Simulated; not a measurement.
## Al(111) slab, 5 layers: phonon inputs changed

Wanted: the effect of changed and faulty phonon settings on Al(111) slab, 5 layers.

Calculated with an electronic-structure code; DFT LDA, scalar-relativistic, plane waves, PAW.

### Step 1. The structure

The cell holds 5 atoms: 5 Al. Cell: a = 2.766 Å, b = 2.766 Å, c = 42.460 Å, α = 90.0°, β = 90.0°, γ = 120.0°. Vacuum lies along c.

### Step 2. Modes at Γ

The cell comes from relaxations at this level that are not shown. The zone centre comes first: it holds the modes that light can see, as far as symmetry allows. No field response is asked, since the mesh shows no gap.

input.yaml

```yaml
crystal:
  lattice:
    - [2.7659423349, 2.795e-06, 0.0]
    - [-1.382973588, 2.3953749299, 0.0]
    - [0.0, 0.0, 42.460003127]
  atoms:
    - { symbol: Al, position: [0.0, 0.0, 0.1523886527] }
    - { symbol: Al, position: [0.3333333333, 0.6666666667, 0.2077724959] }
    - { symbol: Al, position: [0.6666666667, 0.3333333333, 0.262953113] }
    - { symbol: Al, position: [0.0, 0.0, 0.3181337301] }
    - { symbol: Al, position: [0.3333333333, 0.6666666667, 0.3735175733] }
  periodic: [true, true, false]
kpoints:
  mp_grid: { grid: [12, 12, 1] }
hamiltonian:
  xc: lda
scf:
  occupations: { method: methfessel_paxton, width: 0.15 }
output:
  eigenvalues: true
phonons:
  method: dfpt
```

Command:

```console
dft run input.yaml --threads 8 --pin off --max-ram 14336MiB --backend cpu --events-out ev --progress --plain --runs-dir out
```

Numbers of over 12 decimals in the logs are rounded to 6 here.

Output:

```text
Warning: crystal.symmetry: narrowed to the stabiliser of the run's FFT grids — unitary ops 12 → 6. A phonons.method: dfpt run fills in the rows of the dynamical matrix that it does not solve by its symmetry operations, which is exact only for operations that map its FFT grids onto themselves: filled in by any other, the frequencies could depend on the order in which like atoms are typed, or, by more than the grids' own error, on where the crystal sits among the grids' points. Excluded: 6 operations. The run can therefore solve more perturbations, solve them on more k-points, or both, and cost more. [rest of the remark cut]
Engine: dft, x86_64-unknown-linux-gnu
Pseudopotentials: kind: paw
Pseudopotential: Al, paw, valence charge 3, recommended cutoff 420 eV (normal), Al.paw
Functional definition: SPW92
  exchange = slater_x
  correlation = pw_c
Crystal: 5 atoms, lattice volume = 281.318 Å³
Basis set: ecut = 420 eV, 5493 PW (Γ), exchange–correlation on 40×40×576 points (8 copies of the dense FFT grid, shifted against one another)
Bands: 13, of which v1, the nominal top of the filled ones, is band 8 counted from 1 (7 counted from 0)
Symmetry: 12 space group operations
k-points: 43 of 144 (irreducible under 2 space group operations, time reversal used)
Non-local potential: Al, projectors of the file, l = 0: 2, l = 1: 2, l = 2: 1
PAW form: soft (Blöchl's): semilocal exchange-correlation on the pseudo side does not see the compensation charge
PAW frozen core: Al, regenerated for the run's functional, and the local potential with it (the file was generated under x = pbe(κ = 0.804, μ = 0.219515), c = pbe(β = 0.066725))
PAW one-centre angular grid: Al, 110 points (default); XC on 64 Gauss nodes
Initial density: superposition of atomic densities (neutral atoms: chi_scale 0, normalization atom), corrected by the library's trained network
Initial wavefunctions: pseudopotential atomic-orbital guess
Functional: x = slater, c = lda
SCF iter   1: F=—  HF=-2563.620648 eV  |F-HF|=—  |Δ(HF+E_count)|=         —  Δρ=2.47e-3  dr2=2.33e-1  ethr=1.77e-3  ⟨swp⟩=11.5  Hψ=6005  notcnv=0
preconditioner: auto → LDOS  [metal: Δε(μ)=0.093 eV  Ē_g=7.025 eV  σ=0.150 eV  W_gap=0.49  n_scr=22 (ndim 8)  ℏωp=8.6 eV  f_vac=0.652  D(μ)=1.99/eV (n_scr^D=14)  β→1.0]
SCF iter   2: F=—  HF=-2563.607245 eV  |F-HF|=—  |Δ(HF+E_count)|=   1.34e-2  S|Δr|=    0.00e0  Δρ=8.47e-4  dr2=2.81e-2  ethr=1.56e-3  ⟨swp⟩=1.3  Hψ=947  notcnv=0  defer=15
SCF iter   3: F=—  HF=-2563.605631 eV  |F-HF|=—  |Δ(HF+E_count)|=   1.61e-3  S|Δr|=    0.00e0  Δρ=3.28e-4  dr2=3.55e-3  ethr=1.88e-4  ⟨swp⟩=2.5  Hψ=817  notcnv=0  defer=15
SCF iter   4: F=—  HF=-2563.605367 eV  |F-HF|=—  |Δ(HF+E_count)|=   2.64e-4  S|Δr|=    0.00e0  Δρ=6.82e-5  dr2=1.44e-4  ethr=2.37e-5  ⟨swp⟩=2.3  Hψ=819  notcnv=0  defer=15
SCF iter   5: F=—  HF=-2563.605377 eV  |F-HF|=—  |Δ(HF+E_count)|=   9.10e-6  S|Δr|=    0.00e0  Δρ=2.12e-5  dr2=4.14e-6  ethr=9.57e-7  ⟨swp⟩=2.7  Hψ=928  notcnv=0  defer=15
SCF iter   6: F=—  HF=-2563.605378 eV  |F-HF|=—  |Δ(HF+E_count)|=   1.82e-6  S|Δr|=    0.00e0  Δρ=4.65e-6  dr2=2.95e-7  ethr=2.76e-8  ⟨swp⟩=3.2  Hψ=1072  notcnv=0  defer=15
SCF iter   7: F=—  HF=-2563.605400 eV  |F-HF|=—  |Δ(HF+E_count)|=   2.19e-5  S|Δr|=    0.00e0  Δρ=1.01e-6  dr2=7.02e-9  ethr=1.97e-9  ⟨swp⟩=2.9  Hψ=962  notcnv=0  defer=15
SCF iter   8: F=—  HF=-2563.605400 eV  |F-HF|=—  |Δ(HF+E_count)|=   1.78e-8  S|Δr|=    0.00e0  Δρ=1.50e-7  dr2=1.35e-10  ethr=4.68e-11  ⟨swp⟩=3.3  Hψ=1175  notcnv=0  defer=15
SCF iter   9: F=-2563.605400 eV  HF=-2563.605400 eV  |F-HF|=5.32e-11  |Δ(HF+E_count)|=   1.46e-9  S|Δr|=    0.00e0  Δρ=2.03e-8  dr2=2.22e-12  ethr=1.00e-12  ⟨swp⟩=18.3  Hψ=5385  notcnv=0
SCF 1 converged in 9 iterations: F = -2563.605400 eV  dr2 = 2.22e-12
  greatest PAW one-centre occupation: 0.471 electrons in one spin orbital (limit 2), on the Al atom at site 4 (counted from 0), in its partial waves of l = 0
DFPT response loops at Γ: preconditioner auto → none (partly filled bands, converged f_vac=0.653); β = 0.50; Broyden in place of MSR1
SCF converged after 9 iterations
Stability not checked: this state was not tested for a lower state beside it, because cold or Methfessel-Paxton smearing, or corrected tetrahedra, fill the levels in a way that the test cannot read (fill_not_monotonic; see scf.lower_state_search)
Free energy (F): -2563.605400 eV
Harris-Foulkes:  -2563.605400 eV  (|F-HF|=5.32e-11)
Internal energy: -2563.603589 eV  (E = F + TS)
E sigma→0 (E₀):  -2563.604947 eV
Entropy (-TS):   -0.001812 eV (-0.362 meV/atom)
Fermi energy:    -4.145961 eV
--- Per-component energies (eV) ---
  E_band       = -128.818477
  E_kinetic    = 115.097477
  E_local      = -20600.449743  (includes V_loc(G=0)·N_el)
  E_nonlocal   = 55.767731
  E_hartree    = 10233.546259
  E_xc         = -196.431843
  E_vxc        = -146.083012  (∫ρ·V_xc dr)
  E_paw        = -2216.612634  (= ΣΔE_a)
  E_vpaw       = -20.243369  (= ΣTr[D̂ρ^β])
  E_aug_tail   = -0.000019  (compensation charges beyond the density's cutoff)
  E_ewald      = 10045.200602
  E_core_change = 0.278583  (= ΣΔE_core)
  E_smearing   = -0.001812  (= −TS)
  E_closure    = 0.000000  (closes the sum)
  Σ components = -2563.605400   (vs F -2563.605400, Δ=0.00e0)
--- Band table (eV; the first three rows and the last of 43) ---
  k-point 0: bands = [... 4 lower, -10.3198, -8.1770, -5.8093, -3.4357, -1.4587 (-1.4588°), -0.3519 (-0.3623°), 0.2442, 0.7210, ... 1 higher]
  k-point 1: bands = [... 4 lower, -10.1447, -8.0102, -5.6429, -3.2714, -1.2920 (-1.2920°), -0.1777 (-0.1876°), 0.4194, 0.8970, ... 1 higher]
  k-point 2: bands = [... 4 lower, -9.6224, -7.5104, -5.1479, -2.7902, -0.8157 (-0.8158°), 0.3255 (0.3176°), 0.9137, 1.3730, ... 1 higher]
  k-point 42: bands = [... 4 lower, -5.9214, -4.8331, -4.6822, -4.1799, -3.7628, -3.4683, -3.1444, -2.7129, ... 1 higher]
  ° read free of the cell's end (the report's vacuum.weakly_bound_levels)
--- Phonons (Γ-DFPT): 10 representative perturbations + reference, on 43 of 144 k-points (Σ response iterations 35) ---
  ASR residual: 1.134e-5 → 0.000e0 eV/Å²; symmetrization residual: 9.203e-6 eV/Å²
  The last average, over the group as it would stand without the narrowing to the FFT grids, took up to 2.260e-6 eV/Å² of the zone centre's force constants
  ASR residual per site (eV/Å²): 1.12e-5 1.42e-6 1.11e-5 5.82e-6 1.13e-5
  Γ frequencies (cm⁻¹): 0.00 0.00 0.00 43.29 43.29 86.27 86.27 115.09 115.09 116.14 133.02 133.02 184.98 266.06 299.89
  non-analytic LO–TO correction: not included (Born effective charges unavailable; polar crystals: no LO–TO splitting at Γ)
```

The job ended after 15 s (8 threads of Intel Xeon Platinum 8488C (Sapphire Rapids), shared host; peak memory 1.1 GiB).

In the SCF lines HF is the Harris–Foulkes energy and dr2 the Hartree energy of the density residual, in eV; the loop may stop once dr2 is under the threshold and the program's other checks hold. Hψ counts applications of the Hamiltonian.

Numbers from this step:

```
gap on the k-mesh                                       : 0 eV
sum-rule residual before enforcement                    : 1.13e-5 eV/Å²
point group                                             : -3m
area per atom                                           : 1.325 Å²
highest optical mode at the zone centre (no LO-TO term) : 299.9 cm⁻¹
lowest optical zone-centre mode                         : 43.29 cm⁻¹
```

Patterns of degenerate modes are one choice out of their space. Modes at Γ:

```csv
mode,frequency (cm⁻¹),symmetry
1,0.0,acoustic
2,0.0,acoustic
3,0.0,acoustic
4,43.3,Eg
5,43.3,Eg
6,86.3,Eu
7,86.3,Eu
8,115.1,Eg
9,115.1,Eg
10,116.1,A1g
11,133.0,Eu
12,133.0,Eu
13,185.0,A2u
14,266.1,A1g
15,299.9,A2u
```

Displacements in mode 5 (43.3 cm⁻¹), the largest set to 1:
```
Al1 -1.00 -0.13  0.00
Al2 -0.56 -0.07  0.00
Al3  0.00  0.00  0.00
Al4  0.56  0.07  0.00
Al5  1.00  0.13  0.00
```

Displacements in mode 7 (86.3 cm⁻¹), the largest set to 1:
```
Al1 -0.01 -0.96  0.00
Al2  0.01  0.46  0.00
Al3  0.01  1.00  0.00
Al4  0.01  0.46  0.00
Al5 -0.01 -0.96  0.00
```

Before it was imposed, the acoustic sum rule was missed by 1.1e-5 eV/Å². Small misses are needed for a sound result but don't prove that mesh and cutoff are converged. The lowest optical mode is real, 43.3 cm⁻¹.

### Step 3. Response at finite wavevector

Stability and thermal properties need the whole zone. Linear response on a 3×3×1 q mesh gives force constants as far as a supercell of that size would.

input.yaml, as its differences from that of step 2:

```diff
@@ -22 +22,10 @@
   method: dfpt
+  qmesh: [3, 3, 1]
+  temperatures: { t_max: 1000, t_step: 50 }
+  qpath:
+    path:
+      - [0.0, 0.0, 0.0]
+      - [0.5, 0.0, 0.0]
+      - [0.33333333, 0.33333333, 0.0]
+      - [0.0, 0.0, 0.0]
+    npoints: 10
```

Output:

```text
[...]
Crystal: 5 atoms, lattice volume = 281.318 Å³
Basis set: ecut = 420 eV, 5493 PW (Γ), exchange–correlation on 40×40×576 points (8 copies of the dense FFT grid, shifted against one another)
Bands: 13, of which v1, the nominal top of the filled ones, is band 8 counted from 1 (7 counted from 0)
Symmetry: 12 space group operations
k-points: 19 of 144 (irreducible under 6 space group operations, time reversal used)
[...]
SCF iter   1: F=—  HF=-2563.620709 eV  |F-HF|=—  |Δ(HF+E_count)|=         —  Δρ=2.47e-3  dr2=2.36e-1  ethr=1.77e-3  ⟨swp⟩=11.8  Hψ=2657  notcnv=0
[...]
SCF iter   9: F=-2563.605400 eV  HF=-2563.605400 eV  |F-HF|=3.09e-11  |Δ(HF+E_count)|=   1.57e-9  S|Δr|=    0.00e0  Δρ=1.39e-8  dr2=8.67e-13  ethr=1.00e-12  ⟨swp⟩=17.6  Hψ=2313  notcnv=0
SCF 1 converged in 9 iterations: F = -2563.605400 eV  dr2 = 8.67e-13
[...]
phonons: the bands overlap, so this run is a metal and interpolates without the dipole-dipole term. If the crystal is really an insulator or semiconductor, its LO-TO splitting is missing
NSCF: frozen V_eff on 19 k-points
[...]
DFPT response loops at q = (0, 0, 0) (fractional): preconditioner auto → none (partly filled bands, converged f_vac=0.653); β = 0.50; Broyden in place of MSR1
[...]
SCF converged after 9 iterations
[...]
Free energy (F): -2563.605400 eV
[...]
Internal energy: -2563.603589 eV  (E = F + TS)
E sigma→0 (E₀):  -2563.604947 eV
Entropy (-TS):   -0.001812 eV (-0.362 meV/atom)
Fermi energy:    -4.145961 eV
[...]
--- Band table (eV; the first three rows and the last of 19) ---
  k-point 0: bands = [... 4 lower, -10.3198, -8.1770, -5.8093, -3.4357, -1.4587 (-1.4588°), -0.3519 (-0.3623°), 0.2442, 0.7210, ... 1 higher]
  k-point 1: bands = [... 4 lower, -10.1447, -8.0102, -5.6429, -3.2714, -1.2920 (-1.2920°), -0.1777 (-0.1876°), 0.4194, 0.8970, ... 1 higher]
  k-point 2: bands = [... 4 lower, -9.6224, -7.5104, -5.1479, -2.7902, -0.8157 (-0.8158°), 0.3255 (0.3176°), 0.9137, 1.3729, ... 1 higher]
  k-point 18: bands = [... 4 lower, -6.5125, -6.5125, -5.7494, -5.7494, -5.2513, -4.5477, -3.3361, -3.3361, ... 1 higher]
  ° read free of the cell's end (the report's vacuum.weakly_bound_levels)
--- Phonons (Γ-DFPT): 10 representative perturbations + reference (Σ response iterations 35) ---
  ASR residual: 1.800e-5 → 0.000e0 eV/Å²; symmetrization residual: 6.330e-6 eV/Å²
[...]
ASR residual per site (eV/Å²): 7.40e-6 3.08e-6 9.27e-6 2.18e-6 1.80e-5
[...]
--- Phonons (arbitrary-q DFPT): 3 irreducible q on the 3×3×1 mesh ---
  q = [0.0000, 0.0000, 0.0000] (star 1, of the zone-centre solve; hermiticity 1.23e-6, symmetrization 6.17e-7, taken by the last average 2.72e-7): -0.00 -0.00 0.00 43.29 43.29 86.27 86.27 115.09 115.09 116.14 133.02 133.02 184.98 266.06 299.89
  q = [0.0000, 0.3333, 0.0000] (star 6, 15 solved perturbations in 1830 linear systems a pass and spin channel, the states on 144 of 144 k-point pairs; hermiticity 1.16e-7, symmetrization 3.08e-7, taken by the last average 5.97e-7): 116.69 129.74 146.46 149.13 161.43 164.09 179.11 193.14 207.78 247.19 276.14 283.08 291.56 302.66 318.57
[...]
sum rule: each row above includes the acoustic sum rule's correction from the zone centre's row sums; it moved no ω² by more than (0.43 cm⁻¹)²
  mesh force constants: q→R imaginary residual 1.99e-16; ASR residual 1.800e-5 → 0.000e0 eV/Å²; symmetrization residual 5.329e-15 eV/Å²
  interpolated dispersion: 31 rows × 15 modes
  density of states and harmonic sums: on the 27×27×1 q-mesh, interpolated from the force constants of a 3×3×1 supercell (no non-analytic term)
  largest difference from the sums on the solved wave vectors: F 5.46e-2 eV, S 8.22e-5 and C_V 2.77e-5 eV/K
  zero-point energy: 0.195881 eV/cell   skipped modes (ω ≤ 0): 4, of them read as no rigid motion or as one in doubt: 1 (8.230e-3 modes/cell left out, lowest -11.51 cm⁻¹)   left out of the sums: 8.23e-4 of the cell's modes: C_V's classical limit lies that fraction below 3 k_B per atom; for a crystal, a wire or a layer, F and S can be off by more, and a phonons.interpolated_qmesh denser along its periods is the remedy for the sampling
```

The job ended after 94 s (8 threads; peak memory 1.6 GiB).

This step gave:

* sum-rule residual before enforcement: 1.80e-5 eV/Å²
* lowest frequency on the path: -8.977 cm⁻¹
* highest frequency on the path or at a solved wavevector: 350.7 cm⁻¹
* lowest mode on the q mesh (acoustic modes at Γ apart): 43.29 cm⁻¹

Frequencies (cm⁻¹) solved at each irreducible wavevector; negative means imaginary. Frequencies by wavevector, by row:

```csv
q in reciprocal lattice units,star,mode 1,mode 2,mode 3,mode 4,mode 13,mode 14,mode 15
0 0 0,1,0,0,0,43.3,185,266.1,299.9
0 0.3333 0,6,116.7,129.7,146.5,149.1,291.6,302.7,318.6
0.3333 0.3333 0,2,157.6,157.6,185,191.7,306.7,313.1,313.1
```

Symmetry leaves 3 wavevectors to solve. The lowest mode among them, the acoustic zeros apart, lies at Γ and is real, 43.3 cm⁻¹. Between them the interpolated path dips to 9i cm⁻¹.

### Step 4. Test: Raman on, field off

The change under test: Raman on, field off. Against the base run the input also has no q mesh and a cap on SCF iterations.

input.yaml, the sections that differ from step 3:

```yaml
scf:
  occupations: { method: methfessel_paxton, width: 0.15 }
  max_iter: 100
phonons:
  method: dfpt
  raman: true
  dielectric: false
# crystal, kpoints, hamiltonian, output: as in step 3
```

Output:

```text
Error: invalid value for `phonons.raman`: set without dielectric: true under method: dfpt — Raman tensors are formed of the response to a field; remove raman, or set dielectric: true
```

Elapsed: 0.02 s, on 8 threads; peak memory 0.044 GiB.

The input was rejected at the start.

The program's message: “Error: invalid value for `phonons.raman`: set without dielectric: true under method: dfpt — Raman tensors are formed of the response to a field; remove raman, or set dielectric: true”

The fault put into the input: Raman tensors without the field response.

(Part 1 of 2 ends here.)

[Logs are printed without paths, hosts, clocks, repeated set-up lines and the standing remarks that a program may print on its own settings, such as how far it seeks lower states.]

[Hosts, paths, dates, database ids (printed as entryN), source tags and the programs' standing remarks are cut or masked in the printed files.]
